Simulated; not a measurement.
# Scatterers in a Ag chain started as a zigzag

Which defect blocks the current most, and in which spin?

Main program and level: unnamed code; DFT PBE, plane waves, PAW; relaxation of a chain's period, in the first sound run; inputs show where later runs differ.

## Step 1: Starting point

The cell holds 2 atoms: 2 Ag. Cell: a = 9.000 Å, b = 7.500 Å, c = 4.865 Å, α = 90.0°, β = 90.0°, γ = 90.0°. Vacuum lies along a and b. The structure's axis is c.

## Step 2: Relaxing the period

Band widths follow the bond lengths, so the chain is relaxed first. The atoms and the third cell vector are free; the box across stays fixed as vacuum. Moments are seeded so that a magnetic state can form if it lies lower. A Fermi-Dirac smearing is set since the result may be a metal. The pressure printed is a third of the stress's trace over the whole box, vacuum included; only the stress along the axis is relaxed.

Contents of input.yaml:

```yaml
crystal:
  lattice:
    - [9.0, 0.0, 0.0]
    - [0.0, 7.5, 0.0]
    - [0.0, 0.0, 4.8650412367]
  atoms:
    - { symbol: Ag, position: [0.428144769, 0.5, 0.0], spin: 0.5 }
    - { symbol: Ag, position: [0.571855231, 0.5, 0.5], spin: 0.5 }
magnetization:
  spin_polarized: true
kpoints:
  mp_grid: { grid: [1, 1, 17] }
scf:
  occupations: { method: fermi_dirac, width: 0.05 }
hamiltonian:
  xc: pbe
relax:
  cell: { fix: [a, b, alpha, beta, gamma] }
  max_steps: 60
```

The run is started by

```console
> dft run input.yaml --threads 4 --pin off --max-ram 8192MiB --backend cpu --events-out ev --progress --plain --runs-dir out
```

Numbers of over 12 decimals in the logs are rounded to 6 here.

Output:

```text
Engine: dft, x86_64-unknown-linux-gnu
Pseudopotentials: kind: paw
Pseudopotential: Ag, paw, valence charge 19, recommended cutoff 420 eV (normal), Ag.paw
Functional definition: PBE
  parameter kappa = 0.804
  parameter beta = 0.066725
  exchange = pbe_x(kappa = kappa, mu = beta*pi^2/3)
  correlation = pbe_c(beta = beta)
Crystal: 2 atoms, lattice volume = 328.390 Å³
Basis set: ecut = 420 eV, 6395 PW (Γ), exchange–correlation on 128×108×72 points (8 copies of the dense FFT grid, shifted against one another)
Bands: 24, of which v1, the nominal top of the filled ones, is band 19 counted from 1 (18 counted from 0)
Symmetry: 8 space group operations
Space group: Pmma (ITA 51), of the structure as read, at distance tolerance 6.9e-5 Å
Magnetic group: BNS 51.289 (UNI 387), of the structure as read, at distance tolerance 6.9e-5 Å
k-points: 9 of 17
Non-local potential: Ag, projectors of the file, l = 0: 3, l = 1: 2, l = 2: 2, l = 3: 1
PAW form: soft (Blöchl's): semilocal exchange-correlation on the pseudo side does not see the compensation charge
PAW one-centre angular grid: Ag, 590 points (default); XC on 64 Gauss nodes
Initial density: superposition of atomic densities (neutral atoms: chi_scale 0, normalization atom)
Starting moments: Σ|m| = 1 μB on 2 of 2 sites
Initial wavefunctions: pseudopotential atomic-orbital guess
Functional: x = pbe(κ = 0.804, μ = 0.219515), c = pbe(β = 0.066725)
iter 1 solved again at ethr=9.47e-4 eV; its pass at ethr=3.10e-3 eV (dr2=3.60e-1 eV) is discarded
SCF iter   1: F=—  HF=-15178.540073 eV  |F-HF|=—  |Δ(HF+E_count)|=         —  Δρ=1.40e-2 (↑1.40e-2 ↓8.80e-3)  dr2=3.82e-1  dr2_m=3.58e-1  M=0.011 μB ∫|m|=0.088 μB  β_m=0.30  ethr=9.47e-4  ⟨swp⟩=1.0  Hψ=2517  notcnv=0
eigensolver tolerance schedule calibrated: the retry pair's looser diagonalisation under-reported the residual by θ = 0.06 (0.11/decade); ethr = c·dr2/N_el runs at the constant in force after the calibration composes with the one it found (an armed cap, an earlier calibration), c = 7.6e-2
preconditioner: auto → Resta (q_TF=auto, 1.905 Å⁻¹)  ε∞=3.3  [insulator: Δε(μ)=0.296 eV  Ē_g=6.404 eV  σ=0.050 eV  W_gap=0.90  n_scr=42 (ndim 8)  ℏωp=9.6 eV  f_vac=0.731  D(μ)=0.24/eV (n_scr^D=0)  ε∞_Penn≈3.3  vacuum switching on, ρ_ref=3.0e-3 e/Å³]
spin=Collinear: Resta preconditioning applied to the charge; magnetization (m = ρ↑ − ρ↓) channel mixes plain (no charge-response kernel on spin).
SCF iter   2: F=—  HF=-15178.507659 eV  |F-HF|=—  |Δ(HF+E_count)|=   3.24e-2  Δρ=8.87e-3 (↑8.87e-3 ↓7.37e-3)  dr2=1.26e-1  dr2_m=1.85e-1  M=0.006 μB ∫|m|=0.067 μB  β_m=0.30  ethr=7.67e-4  ⟨swp⟩=2.8  Hψ=707  notcnv=0
SCF iter   3: F=—  HF=-15178.500476 eV  |F-HF|=—  |Δ(HF+E_count)|=   7.18e-3  Δρ=6.10e-3 (↑5.35e-3 ↓6.10e-3)  dr2=1.54e-2  dr2_m=9.61e-2  M=0.004 μB ∫|m|=0.049 μB  β_m=0.30  ethr=2.52e-4  ⟨swp⟩=2.0  Hψ=786  notcnv=0  defer=6
SCF iter   4: F=—  HF=-15178.509493 eV  |F-HF|=—  |Δ(HF+E_count)|=   9.02e-3  Δρ=4.13e-3 (↑4.13e-3 ↓4.03e-3)  dr2=1.81e-3  dr2_m=4.96e-2  M=0.002 μB ∫|m|=0.037 μB  β_m=0.30  ethr=3.09e-5  ⟨swp⟩=2.0  Hψ=681  notcnv=0  defer=6
SCF iter   5: F=—  HF=-15178.515130 eV  |F-HF|=—  |Δ(HF+E_count)|=   5.64e-3  Δρ=2.94e-3 (↑2.92e-3 ↓2.94e-3)  dr2=2.73e-4  dr2_m=2.57e-2  M=0.002 μB ∫|m|=0.028 μB  β_m=0.30  ethr=3.63e-6  ⟨swp⟩=2.4  Hψ=678  notcnv=0  defer=6
SCF iter   6: F=—  HF=-15178.517869 eV  |F-HF|=—  |Δ(HF+E_count)|=   2.74e-3  Δρ=2.12e-3 (↑2.12e-3 ↓2.10e-3)  dr2=6.67e-5  dr2_m=1.34e-2  M=0.001 μB ∫|m|=0.021 μB  β_m=0.30  ethr=5.47e-7  ⟨swp⟩=2.0  Hψ=618  notcnv=0  defer=6
SCF iter   7: F=—  HF=-15178.519250 eV  |F-HF|=—  |Δ(HF+E_count)|=   1.38e-3  Δρ=1.53e-3 (↑1.51e-3 ↓1.53e-3)  dr2=2.77e-6  dr2_m=6.96e-3  M=0.001 μB ∫|m|=0.016 μB  β_m=0.30  ethr=1.34e-7  ⟨swp⟩=2.0  Hψ=673  notcnv=0  defer=6
Mixer restart at iter 7: flushing history
spin-set hold released at iteration 7 (site moments contracting): the magnetisation degrees of freedom join the quasi-Newton model from the next iteration; the mixer history was flushed
SCF iter   8: F=—  HF=-15178.519959 eV  |F-HF|=—  |Δ(HF+E_count)|=   7.09e-4  Δρ=1.10e-3 (↑1.10e-3 ↓1.10e-3)  dr2=1.14e-6  dr2_m=3.63e-3  M=0.000 μB ∫|m|=0.012 μB  β_m=0.65  ethr=5.55e-9  ⟨swp⟩=3.1  Hψ=976  notcnv=0  defer=6
SCF iter   9: F=—  HF=-15178.520723 eV  |F-HF|=—  |Δ(HF+E_count)|=   7.64e-4  Δρ=2.25e-5 (↑1.32e-5 ↓2.25e-5)  dr2=6.26e-7  dr2_m=8.51e-7  M=-0.000 μB ∫|m|=0.001 μB  β_m=0.71  ethr=2.30e-9  ⟨swp⟩=3.0  Hψ=964  notcnv=0  defer=6
SCF iter  10: F=—  HF=-15178.520720 eV  |F-HF|=—  |Δ(HF+E_count)|=   2.37e-6  Δρ=1.08e-5 (↑1.08e-5 ↓4.94e-6)  dr2=2.66e-7  dr2_m=1.38e-7  M=-0.000 μB ∫|m|=0.000 μB  β_m=0.70  ethr=1.26e-9  ⟨swp⟩=2.0  Hψ=764  notcnv=0  defer=6
SCF iter  11: F=—  HF=-15178.520720 eV  |F-HF|=—  |Δ(HF+E_count)|=   1.51e-7  Δρ=4.81e-6 (↑2.53e-6 ↓4.81e-6)  dr2=3.93e-8  dr2_m=3.39e-8  M=-0.000 μB ∫|m|=0.000 μB  β_m=0.74  ethr=2.01e-10  ⟨swp⟩=2.2  Hψ=1603  notcnv=0
SCF iter  12: F=—  HF=-15178.520720 eV  |F-HF|=—  |Δ(HF+E_count)|=   5.84e-8  Δρ=1.14e-6 (↑6.42e-7 ↓1.14e-6)  dr2=2.15e-9  dr2_m=2.01e-9  M=-0.000 μB ∫|m|=0.000 μB  β_m=0.87  ethr=7.88e-11  ⟨swp⟩=3.7  Hψ=1297  notcnv=0
SCF iter  13: F=-15178.520720 eV  HF=-15178.520720 eV  |F-HF|=3.27e-11  |Δ(HF+E_count)|=   3.82e-9  Δρ=1.44e-7 (↑8.80e-8 ↓1.44e-7)  dr2=4.48e-11  dr2_m=3.24e-11  M=-0.000 μB ∫|m|=0.000 μB  ethr=4.30e-12  ⟨swp⟩=3.0  Hψ=1040  notcnv=0
WARN: the starting moments were not kept: the SCF closed with an absolute magnetisation of 6.6e-6 μB, where they sum to 1 μB in size (2 sites). That is at most 0.1 of that sum. Measured as dr2_m measures the in/out step, that magnetisation stands 5.2e-12 eV from none, at or under the dr2_threshold of 1.0e-7 eV: it is no larger than a step whose dr2_m would equal this threshold. The system may hold no moment; this SCF [...]
SCF 1 converged in 13 iterations: F = -15178.520720 eV  dr2 = 4.48e-11
  greatest PAW one-centre occupation: 1.000 electrons in one spin orbital (limit 2), on the Ag atom at site 1 (counted from 0), in its partial waves of l = 0
relax step   1: F+E_penalty+E_count = -15178.52072041 eV  Δ(F+E_penalty+E_count) = +0.000e0 eV  max|allowed force component| = 3.588e-1 eV/Å  Δτ_max = 0.0000 Å  P = -0.476 GPa  Ω = 328.390 Å³  fix = [a, b, alpha, beta, gamma]  reactions: a -0.269, b -0.130 GPa  (13 SCF iters, dr2 threshold 1.00e-7 eV, accepted)
Crystal: 2 atoms, lattice volume = 322.908 Å³
Basis set: ecut = 420 eV, 6277 PW (Γ), exchange–correlation on 128×108×72 points (8 copies of the dense FFT grid, shifted against one another)
[...]
relax step  11: F+E_penalty+E_count = -15179.00316940 eV  Δ(F+E_penalty+E_count) = -1.318e-1 eV  max|allowed force component| = 6.700e-1 eV/Å  Δτ_max = 0.0122 Å  P = +0.052 GPa  Ω = 199.052 Å³  energy of the carried Pulay correction = +1.016e-2 eV  fix = [a, b, alpha, beta, gamma]  reactions: a +1.307, b -0.168 GPa  (9 SCF iters, dr2 threshold 2.00e-7 eV, accepted)
relax step  12: F+E_penalty+E_count = -15179.12497638 eV  Δ(F+E_penalty+E_count) = -1.218e-1 eV  max|allowed force component| = 4.048e-1 eV/Å  Δτ_max = 0.1707 Å  P = -0.235 GPa  Ω = 182.819 Å³  energy of the carried Pulay correction = +1.224e-2 eV  fix = [a, b, alpha, beta, gamma]  reactions: a -0.701, b -0.176 GPa  (10 SCF iters, dr2 threshold 2.00e-7 eV, accepted)
relax step  13: F+E_penalty+E_count = -15178.64420797 eV  Δ(F+E_penalty+E_count) = +4.808e-1 eV  max|allowed force component| = 1.506e0 eV/Å  Δτ_max = 0.1336 Å  P = +4.150 GPa  Ω = 166.439 Å³  energy of the carried Pulay correction = +1.469e-2 eV  fix = [a, b, alpha, beta, gamma]  (10 SCF iters, dr2 threshold 2.00e-7 eV, rejected (line search))
relax step  14: F+E_penalty+E_count = -15179.14152931 eV  Δ(F+E_penalty+E_count) = -1.655e-2 eV  max|allowed force component| = 2.284e-1 eV/Å  Δτ_max = 0.0949 Å  P = +0.011 GPa  Ω = 187.635 Å³  energy of the carried Pulay correction = +1.159e-2 eV  fix = [a, b, alpha, beta, gamma]  reactions: a +0.650, b -0.172 GPa  (10 SCF iters, accepted)
relax step  15: F+E_penalty+E_count = -15179.15330183 eV  Δ(F+E_penalty+E_count) = -1.177e-2 eV  max|allowed force component| = 9.121e-4 eV/Å  Δτ_max = 0.0320 Å  P = +0.029 GPa  Ω = 184.353 Å³  energy of the carried Pulay correction = +1.203e-2 eV  fix = [a, b, alpha, beta, gamma]  reactions: a +0.195, b -0.173 GPa  (9 SCF iters, dr2 threshold 2.00e-7 eV, accepted)
relax step  16: F+E_penalty+E_count = -15179.15332441 eV  Δ(F+E_penalty+E_count) = -2.258e-5 eV  max|allowed force component| = 1.015e-3 eV/Å  Δτ_max = 0.0006 Å  P = +0.008 GPa  Ω = 184.619 Å³  energy of the carried Pulay correction = +1.200e-2 eV  fix = [a, b, alpha, beta, gamma]  reactions: a +0.194, b -0.173 GPa  (6 SCF iters, dr2 threshold 1.07e-8 eV, accepted)
Basis set: ecut = 420 eV, 3663 PW (Γ), exchange–correlation on 128×108×40 points (8 copies of the dense FFT grid, shifted against one another)
Initial wavefunctions: pseudopotential atomic-orbital guess (no wavefunctions were taken with the density)
iter 1 solved again at ethr=3.50e-7 eV; its pass at ethr=3.10e-3 eV (dr2=1.33e-4 eV) is discarded
SCF iter   1: F=—  HF=-15179.150143 eV  |F-HF|=—  |Δ(HF+E_count)|=         —  Δρ=1.30e-4 (↑1.30e-4 ↓1.30e-4)  dr2=1.54e-5  dr2_m=5.89e-12  M=-0.000 μB ∫|m|=0.000 μB  β_m=0.30  ethr=3.50e-7  ⟨swp⟩=3.0  Hψ=2966  notcnv=0
preconditioner: auto → Resta (q_TF=auto, 2.096 Å⁻¹)  ε∞=3.8  [insulator: Δε(μ)=0.352 eV  Ē_g=7.615 eV  σ=0.050 eV  W_gap=0.51  n_scr=22 (ndim 8)  ℏωp=12.8 eV  f_vac=0.672  D(μ)=1.24/eV (n_scr^D=8)  ε∞_Penn≈3.8  vacuum switching on, ρ_ref=4.2e-3 e/Å³]
spin=Collinear: Resta preconditioning applied to the charge; magnetization (m = ρ↑ − ρ↓) channel mixes plain (no charge-response kernel on spin).
SCF iter   2: F=—  HF=-15179.150156 eV  |F-HF|=—  |Δ(HF+E_count)|=   1.30e-5  Δρ=8.85e-5 (↑8.85e-5 ↓8.85e-5)  dr2=6.78e-6  dr2_m=4.35e-12  M=-0.000 μB ∫|m|=0.000 μB  β_m=0.53  ethr=4.06e-8  ⟨swp⟩=3.0  Hψ=868  notcnv=0
SCF iter   3: F=—  HF=-15179.150182 eV  |F-HF|=—  |Δ(HF+E_count)|=   2.61e-5  Δρ=2.17e-5 (↑2.17e-5 ↓2.17e-5)  dr2=3.68e-7  dr2_m=1.52e-12  M=-0.000 μB ∫|m|=0.000 μB  β_m=0.57  ethr=1.78e-8  ⟨swp⟩=2.2  Hψ=680  notcnv=0
SCF iter   4: F=—  HF=-15179.150173 eV  |F-HF|=—  |Δ(HF+E_count)|=   9.02e-6  Δρ=1.81e-6 (↑1.81e-6 ↓1.81e-6)  dr2=5.32e-9  dr2_m=6.58e-13  M=-0.000 μB ∫|m|=0.000 μB  β_m=0.79  ethr=9.69e-10  ⟨swp⟩=2.2  Hψ=738  notcnv=0
SCF iter   5: F=—  HF=-15179.150173 eV  |F-HF|=—  |Δ(HF+E_count)|=   1.52e-8  Δρ=1.05e-7 (↑1.04e-7 ↓1.05e-7)  dr2=7.64e-11  dr2_m=1.63e-13  M=-0.000 μB ∫|m|=0.000 μB  β_m=0.89  ethr=1.40e-11  ⟨swp⟩=2.0  Hψ=770  notcnv=0
SCF iter   6: F=-15179.150173 eV  HF=-15179.150173 eV  |F-HF|=5.09e-11  |Δ(HF+E_count)|=   7.99e-8  Δρ=3.07e-8 (↑2.83e-8 ↓3.07e-8)  dr2=1.23e-11  dr2_m=6.00e-14  M=-0.000 μB ∫|m|=0.000 μB  ethr=1.00e-12  ⟨swp⟩=7.6  Hψ=2125  notcnv=0
the starting moments were not kept: the SCF closed with an absolute magnetisation of 1.4e-6 μB, where they sum to 1 μB in size (2 sites). That is at most 0.1 of that sum. Measured as dr2_m measures the in/out step, that magnetisation stands 1.1e-13 eV from none, at or under the dr2_threshold of 2.0e-11 eV: it is no larger than a step whose dr2_m would equal this threshold.
SCF 17 converged in 6 iterations: F = -15179.150173 eV  dr2 = 1.23e-11
relax step  17: F+E_penalty+E_count = -15179.15017287 eV  Δ(F+E_penalty+E_count) = +3.152e-3 eV  max|allowed force component| = 7.497e-4 eV/Å  Δτ_max = 0.0000 Å  P = -0.006 GPa  Ω = 184.619 Å³  fix = [a, b, alpha, beta, gamma]  reactions: a +0.184, b -0.186 GPa  stress off target by 1.53e-2 GPa on what of the cell is left free  SCF on the basis re-selected at this cell (its energy is not comparable with the rows above)  (6 SCF iters)
basis re-selected at this cell: Δ(F+E_penalty+E_count) = +3.152e-3 eV, ΔP = -0.014 GPa vs the last step (what re-selecting the basis moved, of the pressure what is left beyond the Pulay correction that the steps carried, after the strain that the cell walked since its last selection, with what the two solves' SCF thresholds leave and, on support functions, any second-order correction that the steps lacked; it is no measure of the basis error at this ecutwfc). The dense FFT grid was sized anew with the basis: this SCF ran on 64×54×20 points, the steps before it on 64×54×36, so part of this shift can come from that change (see relax.cell in the input reference). [rest of the remark cut]
SCF converged after 6 iterations
Magnetization: -0.0000 μB (19.0000 up, 19.0000 down)
Absolute magnetization: 0.0000 μB (∫|ρ↑−ρ↓|, with the PAW one-centre terms)
Spin contamination: 0.0000 ħ² per cell (⟨S²⟩ above its minimum at these occupations)
Per-site moments (μB) at R_I (Å): [(-1.2752409821845507e-7, 1.128229), (-1.2752409831962503e-7, 1.128229)]
Free energy (F): -15179.150173 eV
Harris-Foulkes:  -15179.150173 eV  (|F-HF|=5.09e-11)
Internal energy: -15179.141111 eV  (E = F + TS)
E sigma→0 (E₀):  -15179.145642 eV
Entropy (-TS):   -0.009062 eV (-4.531 meV/atom)
Fermi energy:    -0.373745 eV
--- Per-component energies (eV) ---
  E_band       = -1111.668629
  E_kinetic    = 1055.945117
  E_local      = -13274.736343  (includes V_loc(G=0)·N_el)
  E_nonlocal   = 162.174126
  E_hartree    = 6119.571192
  E_xc         = -366.807785
  E_vxc        = -465.468539  (∫ρ·V_xc dr)
  E_paw        = -7807.164145  (= ΣΔE_a)
  E_vpaw       = -828.726389  (= ΣTr[D̂ρ^β])
  E_aug_tail   = 0.000615  (compensation charges beyond the density's cutoff)
  E_ewald      = -1068.123887
  E_smearing   = -0.009062  (= −TS)
  E_closure    = 0.000000  (closes the sum)
  Σ components = -15179.150173   (vs F -15179.150173, Δ=0.00e0)
--- Forces (eV/Å), atoms counted from 1 ---
  atom   1  Ag     0.00074973     0.00000000     0.00000000
  atom   2  Ag    -0.00074973     0.00000000     0.00000000
  max |Σ_I F_I| component: 1.08e-19 eV/Å
--- Stress (GPa, compression-positive) ---
        0.183777       0.000000       0.000000
        0.000000      -0.185626       0.000000
        0.000000       0.000000      -0.015282
  P = ⅓ Tr σ = -0.0057 GPa (-0.057 kbar)
--- Relaxed structure (16 steps of the walk, 15 accepted, 1 SCFs on fresh bases) ---
  F+E_penalty+E_count = -15179.15017287 eV   max|allowed force component| = 7.497e-4 eV/Å   (the final SCF, on the basis selected at the relaxed cell)
  cell:  # Å, volume = 184.6193 Å³
    - [9.0, 0.0, 0.0]
    - [0.0, 7.5, 0.0]
    - [0.0, 0.0, 2.735101]
  atoms:
    - { symbol: Ag, position: [0.366665, 0.5, 0.0] }
    - { symbol: Ag, position: [0.633335, 0.5, 0.5] }
```

Run time: 25 s. Hardware: 4 threads of Intel Xeon Platinum 8559C (Emerald Rapids), shared host; peak memory 0.68 GiB; 93 s of CPU time.

Step by step:

| step | energy less that of the first step (eV) | largest force component (eV/Å) | pressure (GPa) | volume (Å³) |
| --- | --- | --- | --- | --- |
| 1 | 0.0000 | 0.3588 | -0.48 | 328.39 |
| 2 | -0.0510 | 0.0526 | -0.22 | 322.91 |
| 3 | -0.0611 | 0.0979 | -0.07 | 317.24 |
| 4 | -0.0722 | 0.0943 | -0.05 | 310.72 |
| 5 | -0.0916 | 0.0147 | -0.09 | 294.30 |
| 6 | -0.1016 | 0.0707 | -0.16 | 278.28 |
| 7 | -0.1123 | 0.0602 | -0.16 | 262.27 |
| 8 | -0.1265 | 0.0937 | -0.24 | 246.66 |
| 9 | -0.2024 | 0.1099 | -0.42 | 231.02 |
| 10 | -0.3507 | 0.1348 | -0.66 | 215.12 |
| 11 | -0.4824 | 0.6700 | 0.05 | 199.05 |
| 12 | -0.6043 | 0.4048 | -0.23 | 182.82 |
| 13 | -0.1235 | 1.5056 | 4.15 | 166.44 |
| 14 | -0.6208 | 0.2284 | 0.01 | 187.64 |
| 15 | -0.6326 | 0.0009 | 0.03 | 184.35 |
| 16 | -0.6326 | 0.0010 | 0.01 | 184.62 |
| 17* | -0.6295 | 0.0008 | -0.01 | 184.62 |

Relaxation steps marked * repeat the geometry before them on a plane-wave basis chosen anew for their cell, so energy and pressure can jump there. Relaxation step 13 was tried and not accepted.

Forces are held to the 8 operations that the run works with; a distortion that breaks them can't arise in this run.

| cell as run | before | after | change |
| --- | --- | --- | --- |
| c (Å) | 4.865 | 2.735 | -43.8 % |

The atoms that moved most (Å, along periodic axes as changes of fractional coordinates times the final cell, across vacuum about the mean position):

| atom | dx | dy | dz | length |
| --- | --- | --- | --- | --- |
| Ag1 | -0.553 | 0.000 | 0.000 | 0.553 |
| Ag2 | 0.553 | 0.000 | 0.000 | 0.553 |

Final coordinates:

```xyz
2
Lattice="9.0000 0.0000 0.0000 0.0000 7.5000 0.0000 0.0000 0.0000 2.7351" Properties=species:S:1:pos:R:3
Ag    3.3000    3.7500    0.0000
Ag    5.7000    3.7500    1.3676
```

This step gave:

* energy at zero smearing: -15179.1456 eV
* cell length along the wire: 2.735 Å

The cell's length comes to 2.735 Å with no moment. That is -44 % against the start, more than a small adjustment.

[end of part 1 of 5]

[Logs are printed without paths, hosts, clocks, repeated set-up lines and the standing remarks that a program may print on its own settings, such as how far it seeks lower states.]

[Hosts, paths, dates, database ids (printed as entryN), source tags and the programs' standing remarks are cut or masked in the printed files.]
